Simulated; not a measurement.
**Bismuthene bilayer (AB) in a perpendicular field**

Aim: how the bismuthene bilayer (AB) screens a field along its normal, and what the field does to its bands. A positive field points along +c.

Program: an electronic-structure code. Level of theory: plane-wave DFT, PBE-D3(BJ), built-in PAW (set soft_1); PAW set soft_1, in the first sound run; inputs show where later runs differ. Results are calculated unless marked as measured.

## (1) The structure

The cell holds 4 atoms: 4 Bi. Cell: a = 4.340 Å, b = 4.340 Å, c = 43.980 Å, α = 90.0°, β = 90.0°, γ = 120.0°. Regions: layer 1: bismuthene, 2 atoms (2 Bi); layer 2: bismuthene, 2 atoms (2 Bi). Vacuum lies along c.

## (2) Relaxation

The starting cell is a guess, so the in-plane lattice and the atoms are relaxed first, with the slab cut off from its images along the normal.

input.yaml reads:

```yaml
crystal:
  lattice:
    - [4.34, 0.0, 0.0]
    - [-2.17, 3.7585502524, 0.0]
    - [0.0, 0.0, 43.9800000012]
  atoms:
    - { symbol: Bi, position: [0.6666666667, 0.3333333333, 0.4263301501] }
    - { symbol: Bi, position: [0.3333333333, 0.6666666667, 0.465893588] }
    - { symbol: Bi, position: [0.0, 0.0, 0.534106412] }
    - { symbol: Bi, position: [0.6666666667, 0.3333333333, 0.5736698499] }
  periodic: [true, true, false]
kpoints:
  mp_grid: { grid: [12, 12, 1] }
hamiltonian:
  xc: pbe
  dispersion: d3bj
  pseudopotentials: { kind: paw, paw: { folder: soft_1 } }
scf:
  occupations: { method: fermi_dirac, width: 0.05 }
  convergence: { dr2_threshold: 1.0e-09 }
relax:
  f_tol: 0.004
  max_steps: 90
  cell: {}
output:
  write_potential: true
  write_density: true
  volumetric_format: npy
```

On the command line:

```bash
$ dft run input.yaml --threads 4 --pin off --max-ram 6144MiB --backend cpu --events-out ev --progress --plain --runs-dir out
```

Numbers of over 12 decimals in the logs are rounded to 6 here.

What it wrote:

```text
Warning: relax.cell: scf.convergence.dr2_threshold = 1e-9 eV is looser than the 1.47280610848e-10 eV advised for a relaxation that steers and ends on the stress (1e-10 eV for each atom of the cell: 4, times the square of relax.cell.stress_2d_tol = 0.05 N/m over 16.5 Å (the atoms' height at the walk's start and 5 Å past either face), 3.034e-2 GPa, over a crystal's default 0.05). What an SCF threshold leaves in a stress goes as its square root, and in the free energy as the threshold itself, and one threshold admits the most on a small cell: [figures from the program's tests cut] Set scf.convergence.dr2_threshold to 1.47280610848e-10 eV or tighter. [rest of the remark cut]
Engine: dft, aarch64-unknown-linux-gnu
Pseudopotentials: kind: paw
Pseudopotential: Bi, paw, valence charge 15, recommended cutoff 420 eV (normal), soft_1/Bi.paw
Functional definition: PBE
  parameter kappa = 0.804
  parameter beta = 0.066725
  exchange = pbe_x(kappa = kappa, mu = beta*pi^2/3)
  correlation = pbe_c(beta = beta)
Crystal: 4 atoms, lattice volume = 717.407 Å³
Basis set: ecut = 420 eV, 14097 PW (Γ), exchange–correlation on 60×60×600 points (8 copies of the dense FFT grid, shifted against one another)
Bands: 36, of which v1, the nominal top of the filled ones, is band 30 counted from 1 (29 counted from 0)
Symmetry: 12 space group operations
Space group: P-3m1 (ITA 164), of the structure as read, at distance tolerance 9.0e-5 Å
k-points: 19 of 144
Non-local potential: Bi, projectors of the file, l = 0: 2, l = 1: 2, l = 2: 2, l = 3: 1
PAW form: soft (Blöchl's): semilocal exchange-correlation on the pseudo side does not see the compensation charge
PAW one-centre angular grid: Bi, 590 points (default); XC on 64 Gauss nodes
Initial density: superposition of atomic densities (neutral atoms: chi_scale 0, normalization atom)
Initial wavefunctions: pseudopotential atomic-orbital guess
Functional: x = pbe(κ = 0.804, μ = 0.219515), c = pbe(β = 0.066725)
iter 1 solved again at ethr=7.64e-4 eV; its pass at ethr=3.10e-3 eV (dr2=4.58e-1 eV) is discarded
SCF iter   1: F=—  HF=-49597.900448 eV  |F-HF|=—  |Δ(HF+E_count)|=         —  Δρ=6.65e-3  dr2=4.64e-1  ethr=7.64e-4  ⟨swp⟩=1.7  Hψ=5495  notcnv=0
preconditioner: auto → LDOS  [insulator: Δε(μ)=0.161 eV  Ē_g=7.412 eV  σ=0.050 eV  W_gap=0.53  n_scr=78 (ndim 8)  ℏωp=6.1 eV  f_vac=0.749  D(μ)=0.21/eV (n_scr^D=2)  ε∞_Penn≈1.7  β→1.0]
SCF iter   2: F=—  HF=-49597.940273 eV  |F-HF|=—  |Δ(HF+E_count)|=   3.98e-2  Δρ=3.18e-3  dr2=8.89e-1  ethr=7.64e-4  ⟨swp⟩=5.5  Hψ=1679  notcnv=0
SCF iter   3: F=—  HF=-49597.975221 eV  |F-HF|=—  |Δ(HF+E_count)|=   3.49e-2  Δρ=3.72e-3  dr2=1.37e0  ethr=7.64e-4  ⟨swp⟩=4.3  Hψ=1465  notcnv=0  defer=3
SCF iter   4: F=—  HF=-49597.840901 eV  |F-HF|=—  |Δ(HF+E_count)|=   1.34e-1  Δρ=1.02e-3  dr2=7.43e-2  ethr=7.64e-4  ⟨swp⟩=3.1  Hψ=1083  notcnv=0  defer=8
SCF iter   5: F=—  HF=-49597.832123 eV  |F-HF|=—  |Δ(HF+E_count)|=   8.78e-3  Δρ=2.14e-4  dr2=1.46e-3  ethr=1.24e-4  ⟨swp⟩=2.6  Hψ=967  notcnv=0  defer=8
SCF iter   6: F=—  HF=-49597.832208 eV  |F-HF|=—  |Δ(HF+E_count)|=   8.58e-5  Δρ=5.90e-5  dr2=4.47e-5  ethr=2.43e-6  ⟨swp⟩=2.7  Hψ=1404  notcnv=0  defer=8
SCF iter   7: F=—  HF=-49597.832204 eV  |F-HF|=—  |Δ(HF+E_count)|=   4.96e-6  Δρ=1.86e-5  dr2=2.67e-6  ethr=7.46e-8  ⟨swp⟩=3.1  Hψ=1460  notcnv=0  defer=8
SCF iter   8: F=—  HF=-49597.832273 eV  |F-HF|=—  |Δ(HF+E_count)|=   6.94e-5  Δρ=6.37e-6  dr2=3.08e-7  ethr=4.45e-9  ⟨swp⟩=3.3  Hψ=1618  notcnv=0  defer=8
SCF iter   9: F=—  HF=-49597.832273 eV  |F-HF|=—  |Δ(HF+E_count)|=   6.21e-8  Δρ=1.17e-6  dr2=1.28e-8  ethr=5.13e-10  ⟨swp⟩=2.5  Hψ=1396  notcnv=0  defer=8
SCF iter  10: F=-49597.832273 eV  HF=-49597.832273 eV  |F-HF|=9.97e-10  |Δ(HF+E_count)|=   7.93e-9  Δρ=3.89e-7  dr2=9.70e-10  ethr=1.67e-12  ⟨swp⟩=9.8  Hψ=5979  notcnv=0
SCF 1 converged in 10 iterations: F = -49597.832273 eV  dr2 = 9.70e-10
  greatest PAW one-centre occupation: 0.987 electrons in one spin orbital (limit 2), on the Bi atom at site 2 (counted from 0), in its partial waves of l = 2
relax step   1: F+E_penalty+E_count = -49597.83227288 eV  Δ(F+E_penalty+E_count) = +0.000e0 eV  max|allowed force component| = 2.032e-1 eV/Å  Δτ_max = 0.0000 Å  P = -0.435 N/m  Ω = 717.407 Å³  fix = [c, alpha, beta]  reactions: c -0.000 N/m  (10 SCF iters, accepted)
Crystal: 4 atoms, lattice volume = 717.084 Å³
Basis set: ecut = 420 eV, 14073 PW (Γ), exchange–correlation on 60×60×600 points (8 copies of the dense FFT grid, shifted against one another)
Initial density: handed on by an earlier stage of this run
Initial wavefunctions: those handed on with the density
iter 1 solved again at ethr=1.27e-4 eV; its pass at ethr=3.10e-3 eV (dr2=7.64e-2 eV) is discarded
SCF iter   1: F=—  HF=-49597.889878 eV  |F-HF|=—  |Δ(HF+E_count)|=         —  Δρ=3.22e-3  dr2=7.88e-2  ethr=1.27e-4  ⟨swp⟩=2.0  Hψ=4299  notcnv=0
preconditioner: auto → LDOS  [insulator: Δε(μ)=0.291 eV  Ē_g=7.748 eV  σ=0.050 eV  W_gap=0.84  n_scr=78 (ndim 8)  ℏωp=6.2 eV  f_vac=0.766  D(μ)=0.31/eV (n_scr^D=2)  ε∞_Penn≈1.6  β→1.0]
SCF iter   2: F=—  HF=-49597.953417 eV  |F-HF|=—  |Δ(HF+E_count)|=   6.35e-2  Δρ=2.46e-3  dr2=6.12e-1  ethr=1.27e-4  ⟨swp⟩=5.1  Hψ=1486  notcnv=0  recentre
SCF iter   3: F=—  HF=-49597.890624 eV  |F-HF|=—  |Δ(HF+E_count)|=   6.28e-2  Δρ=1.87e-3  dr2=6.85e-2  ethr=1.27e-4  ⟨swp⟩=5.1  Hψ=1757  notcnv=0
SCF iter   4: F=—  HF=-49597.885152 eV  |F-HF|=—  |Δ(HF+E_count)|=   5.47e-3  Δρ=2.24e-4  dr2=1.77e-4  ethr=1.14e-4  ⟨swp⟩=2.7  Hψ=919  notcnv=0  defer=2
SCF iter   5: F=—  HF=-49597.885038 eV  |F-HF|=—  |Δ(HF+E_count)|=   1.14e-4  Δρ=3.26e-5  dr2=2.25e-5  ethr=2.95e-7  ⟨swp⟩=3.5  Hψ=1514  notcnv=0  defer=2
SCF iter   6: F=—  HF=-49597.885037 eV  |F-HF|=—  |Δ(HF+E_count)|=   1.02e-6  Δρ=1.18e-5  dr2=6.17e-7  ethr=3.75e-8  ⟨swp⟩=3.2  Hψ=1339  notcnv=0  defer=2
SCF iter   7: F=—  HF=-49597.885106 eV  |F-HF|=—  |Δ(HF+E_count)|=   6.90e-5  Δρ=2.32e-6  dr2=3.60e-8  ethr=1.03e-9  ⟨swp⟩=3.3  Hψ=1528  notcnv=0  defer=2
SCF iter   8: F=—  HF=-49597.885106 eV  |F-HF|=—  |Δ(HF+E_count)|=   9.51e-8  Δρ=5.85e-7  dr2=2.58e-9  ethr=6.00e-11  ⟨swp⟩=2.8  Hψ=1413  notcnv=0  defer=2
SCF iter   9: F=-49597.885106 eV  HF=-49597.885106 eV  |F-HF|=9.17e-10  |Δ(HF+E_count)|=   1.24e-8  Δρ=1.56e-7  dr2=2.16e-10  ethr=1.67e-12  ⟨swp⟩=11.1  Hψ=5128  notcnv=0
SCF 2 converged in 9 iterations: F = -49597.885106 eV  dr2 = 2.16e-10
[...]
SCF iter   5: F=—  HF=-49597.880200 eV  |F-HF|=—  |Δ(HF+E_count)|=   1.09e-4  Δρ=2.35e-5  dr2=3.70e-6  ethr=1.86e-7  ⟨swp⟩=4.0  Hψ=1675  notcnv=0  defer=6
SCF iter   6: F=—  HF=-49597.880275 eV  |F-HF|=—  |Δ(HF+E_count)|=   7.50e-5  Δρ=8.14e-6  dr2=4.42e-7  ethr=6.16e-9  ⟨swp⟩=3.3  Hψ=1540  notcnv=0  defer=6
SCF iter   7: F=—  HF=-49597.880276 eV  |F-HF|=—  |Δ(HF+E_count)|=   2.78e-7  Δρ=1.97e-6  dr2=2.85e-8  ethr=7.37e-10  ⟨swp⟩=3.1  Hψ=1485  notcnv=0  defer=6
SCF iter   8: F=—  HF=-49597.880276 eV  |F-HF|=—  |Δ(HF+E_count)|=   3.72e-8  Δρ=5.86e-7  dr2=1.70e-9  ethr=4.75e-11  ⟨swp⟩=3.2  Hψ=1500  notcnv=0  defer=6
SCF iter   9: F=-49597.880276 eV  HF=-49597.880276 eV  |F-HF|=7.71e-10  |Δ(HF+E_count)|=   1.12e-8  Δρ=1.37e-7  dr2=1.58e-10  ethr=1.67e-12  ⟨swp⟩=11.2  Hψ=5216  notcnv=0
SCF 3 converged in 9 iterations: F = -49597.880276 eV  dr2 = 1.58e-10
relax step   3: F+E_penalty+E_count = -49597.88027570 eV  Δ(F+E_penalty+E_count) = +4.830e-3 eV  max|allowed force component| = 1.591e-1 eV/Å  Δτ_max = 0.1756 Å  P = +0.994 N/m  Ω = 721.626 Å³  energy of the carried Pulay correction = -6.379e-5 eV  fix = [c, alpha, beta]  (9 SCF iters, rejected (line search))
[...]
relax step   4: F+E_penalty+E_count = -49597.90068887 eV  Δ(F+E_penalty+E_count) = -1.558e-2 eV  max|allowed force component| = 2.222e-2 eV/Å  Δτ_max = 0.0703 Å  P = +0.291 N/m  Ω = 724.647 Å³  energy of the carried Pulay correction = -1.092e-4 eV  fix = [c, alpha, beta]  reactions: c +0.000 N/m  (10 SCF iters, accepted)
[...]
relax step   5: F+E_penalty+E_count = -49597.89686286 eV  Δ(F+E_penalty+E_count) = +3.826e-3 eV  max|allowed force component| = 1.228e-1 eV/Å  Δτ_max = 0.1000 Å  P = -0.266 N/m  Ω = 743.111 Å³  energy of the carried Pulay correction = -3.829e-4 eV  fix = [c, alpha, beta]  (9 SCF iters, rejected (line search))
[...]
relax step   6: F+E_penalty+E_count = -49597.90335913 eV  Δ(F+E_penalty+E_count) = -2.670e-3 eV  max|allowed force component| = 9.786e-3 eV/Å  Δτ_max = 0.0344 Å  P = +0.054 N/m  Ω = 732.236 Å³  energy of the carried Pulay correction = -2.225e-4 eV  fix = [c, alpha, beta]  reactions: c +0.000 N/m  (9 SCF iters, accepted)
[...]
relax step   7: F+E_penalty+E_count = -49597.90343106 eV  Δ(F+E_penalty+E_count) = -7.193e-5 eV  max|allowed force component| = 1.509e-3 eV/Å  Δτ_max = 0.0074 Å  P = -0.005 N/m  Ω = 733.879 Å³  energy of the carried Pulay correction = -2.469e-4 eV  fix = [c, alpha, beta]  reactions: c -0.000 N/m  (7 SCF iters, accepted)
Initial wavefunctions: pseudopotential atomic-orbital guess (no wavefunctions were taken with the density)
iter 1 solved again at ethr=3.76e-7 eV; its pass at ethr=3.10e-3 eV (dr2=2.26e-4 eV) is discarded
SCF iter   1: F=—  HF=-49597.901110 eV  |F-HF|=—  |Δ(HF+E_count)|=         —  Δρ=5.40e-5  dr2=6.62e-7  ethr=3.76e-7  ⟨swp⟩=5.1  Hψ=7147  notcnv=0
preconditioner: auto → LDOS  [insulator: Δε(μ)=0.345 eV  Ē_g=7.746 eV  σ=0.050 eV  W_gap=0.89  n_scr=78 (ndim 8)  ℏωp=6.1 eV  f_vac=0.768  D(μ)=0.29/eV (n_scr^D=2)  ε∞_Penn≈1.6  β→1.0]
SCF iter   2: F=—  HF=-49597.903686 eV  |F-HF|=—  |Δ(HF+E_count)|=   2.58e-3  Δρ=2.86e-6  dr2=6.66e-7  ethr=1.10e-9  ⟨swp⟩=4.4  Hψ=1774  notcnv=0
SCF iter   3: F=—  HF=-49597.903665 eV  |F-HF|=—  |Δ(HF+E_count)|=   2.18e-5  Δρ=4.95e-6  dr2=1.71e-6  ethr=1.10e-9  ⟨swp⟩=3.7  Hψ=1412  notcnv=0  recentre
SCF iter   4: F=—  HF=-49597.903682 eV  |F-HF|=—  |Δ(HF+E_count)|=   1.71e-5  Δρ=1.59e-6  dr2=2.34e-7  ethr=1.10e-9  ⟨swp⟩=3.2  Hψ=1256  notcnv=0
SCF iter   5: F=—  HF=-49597.903685 eV  |F-HF|=—  |Δ(HF+E_count)|=   3.56e-6  Δρ=4.11e-7  dr2=2.22e-9  ethr=3.90e-10  ⟨swp⟩=2.2  Hψ=806  notcnv=0
SCF iter   6: F=-49597.903686 eV  HF=-49597.903686 eV  |F-HF|=1.28e-7  |Δ(HF+E_count)|=   8.77e-7  Δρ=8.63e-8  dr2=6.10e-11  ethr=1.67e-12  ⟨swp⟩=16.6  Hψ=6049  notcnv=0
SCF 8 converged in 6 iterations: F = -49597.903686 eV  dr2 = 6.10e-11
relax step   8: F+E_penalty+E_count = -49597.90368631 eV  Δ(F+E_penalty+E_count) = -2.553e-4 eV  max|allowed force component| = 1.517e-3 eV/Å  Δτ_max = 0.0000 Å  P = -0.005 N/m  Ω = 733.879 Å³  fix = [c, alpha, beta]  reactions: c -0.000 N/m  stress off target by 4.75e-3 N/m on what of the cell is left free  SCF on the basis re-selected at this cell (its energy is not comparable with the rows above)  (6 SCF iters)
basis re-selected at this cell: Δ(F+E_penalty+E_count) = -2.553e-4 eV, ΔP = +0.000 N/m vs the last step (what re-selecting the basis moved, of the pressure what is left beyond the Pulay correction that the steps carried, after the strain that the cell walked since its last selection, with what the two solves' SCF thresholds leave and, on support functions, any second-order correction that the steps lacked; it is no m [...]
WARN: The input density's exchange-correlation potential varies sharply where the density is thin. Do not read a vacuum level from v_tot or v_xc, or from such a field of the output density. On a cell that repeats whose density bears no net charge and no dipole along the vacuum's axis use v_es (v_loc + v_h of the components); under efield.dipole_correction with no amplitude use v_es + v_field, which holds any external [...]
SCF converged after 6 iterations
Free energy (F): -49597.903686 eV
Harris-Foulkes:  -49597.903686 eV  (|F-HF|=1.28e-7)
Internal energy: -49597.900903 eV  (E = F + TS)
E sigma→0 (E₀):  -49597.902295 eV
Entropy (-TS):   -0.002783 eV (-0.696 meV/atom)
Fermi energy:    -3.848428 eV
--- Per-component energies (eV) ---
  E_band       = -1254.807272
  E_kinetic    = 1016.079397
  E_local      = -168184.776485  (includes V_loc(G=0)·N_el)
  E_nonlocal   = 1631.722986
  E_hartree    = 82991.567457
  E_xc         = -604.017351
  E_vxc        = -521.209706  (∫ρ·V_xc dr)
  E_paw        = -42654.126565  (= ΣΔE_a)
  E_vpaw       = -1179.757458  (= ΣTr[D̂ρ^β])
  E_aug_tail   = 0.000834  (compensation charges beyond the density's cutoff)
  E_ewald      = 76206.939137
  E_disp       = -1.290312  (pairwise vdW)
  E_smearing   = -0.002783  (= −TS)
  E_closure    = 0.000000  (closes the sum)
  Σ components = -49597.903686   (vs F -49597.903686, Δ=0.00e0)
--- Forces (eV/Å), atoms counted from 1 ---
  atom   1  Bi    -0.00000000    -0.00000000     0.00129300
  atom   2  Bi     0.00000000     0.00000000    -0.00151749
  atom   3  Bi    -0.00000000    -0.00000000     0.00151749
  atom   4  Bi     0.00000000     0.00000000    -0.00129300
  max |Σ_I F_I| component: 8.67e-19 eV/Å
--- 2D stress c σ (N/m, compression-positive) ---
       -0.004749      -0.000000       0.000000
       -0.000000      -0.004749       0.000000
        0.000000       0.000000      -0.000000
  P = ½ c Tr σ = -0.0047 N/m
--- Band table (eV; the first three rows and the last of 19) ---
  k-point 0: bands = [... 26 lower, -4.6351, -4.3988, -4.3088, -4.3088, -4.0160, -2.2916, -2.2916, -2.0822, ... 2 higher]
  k-point 1: bands = [... 26 lower, -4.9679, -4.8335, -4.3909, -3.9582, -3.3675, -2.7435, -2.1730, -1.8210, ... 2 higher]
  k-point 2: bands = [... 26 lower, -5.2279, -5.1762, -4.6421, -4.3749, -3.2122, -2.4259, -1.9591, -1.8561, ... 2 higher]
  k-point 18: bands = [... 26 lower, -6.8995, -6.0818, -6.0818, -5.6687, -2.7726, -2.7726, -1.9389, -0.2799, ... 2 higher]
  the weakly bound empty levels are not read free of the cell's end (no_gap_told)
--- Relaxed structure (7 steps of the walk, 5 accepted, 1 SCFs on fresh bases) ---
  F+E_penalty+E_count = -49597.90368631 eV   max|allowed force component| = 1.517e-3 eV/Å   (the final SCF, on the basis selected at the relaxed cell)
  cell:  # Å, volume = 733.8789 Å³
    - [4.389543, 0, 0]
    - [-2.194771, 3.801455, 0]
    - [0, 0, 43.9800000012]
  atoms:
    - { symbol: Bi, position: [0.666667, 0.333333, 0.433067] }
    - { symbol: Bi, position: [0.333333, 0.666667, 0.471521] }
    - { symbol: Bi, position: [1.09451328080772e-18, 1.1440885102851056e-17, 0.528479] }
    - { symbol: Bi, position: [0.666667, 0.333333, 0.566933] }
```

The job ended after 75 s (4 threads of Arm Neoverse V1, shared host; peak memory 1.3 GiB).

Step by step:

```tsv
step	energy less that of the first step (eV)	largest force component (eV/Å)	volume (Å³)
1	0.0000	0.2032	717.41
2	-0.0528	0.2160	717.08
3	-0.0480	0.1591	721.63
4	-0.0684	0.0222	724.65
5	-0.0646	0.1228	743.11
6	-0.0711	0.0098	732.24
7	-0.0712	0.0015	733.88
8*	-0.0714	0.0015	733.88
```

Relaxation steps marked * repeat the geometry before them on a plane-wave basis chosen anew for their cell, so energy and pressure can jump there. Relaxation steps 3, 5 were tried and not accepted.

The run keeps the 12 symmetry operations that it works with, so distortions that break them were not tested.

```tsv
cell as run	before	after	change
a (Å)	4.340	4.390	+1.1 %
b (Å)	4.340	4.390	+1.1 %
```

The atoms that moved most (Å, along periodic axes as changes of fractional coordinates times the final cell, across vacuum about the mean position):

```tsv
atom	dx	dy	dz	length
Bi1	0.000	0.000	0.296	0.296
Bi4	0.000	0.000	-0.296	0.296
Bi3	0.000	0.000	-0.247	0.247
Bi2	0.000	0.000	0.247	0.247
```

Final coordinates:

```xyz
4
Lattice="4.3895 0.0000 0.0000 -2.1948 3.8015 0.0000 0.0000 0.0000 43.9800" Properties=species:S:1:pos:R:3
Bi    2.1948    1.2672   19.0463
Bi    0.0000    2.5343   20.7375
Bi    0.0000    0.0000   23.2425
Bi    2.1948    1.2672   24.9337
```

This step gave:

```
energy at zero smearing : -49597.9023 eV
```

The lattice constant a goes from 4.340 to 4.390 Å.

[end of part 1 of 4]

[Logs are printed without paths, hosts, clocks, repeated set-up lines and the standing remarks that a program may print on its own settings, such as how far it seeks lower states.]

[Hosts, paths, dates, database ids (printed as entryN), source tags and the programs' standing remarks are cut or masked in the printed files.]

[Maps of the electrostatic potential energy from the program leave out the sawtooth potential of an applied field or a dipole correction, so their vacuum need not be flat; planar profiles and work functions include it.]
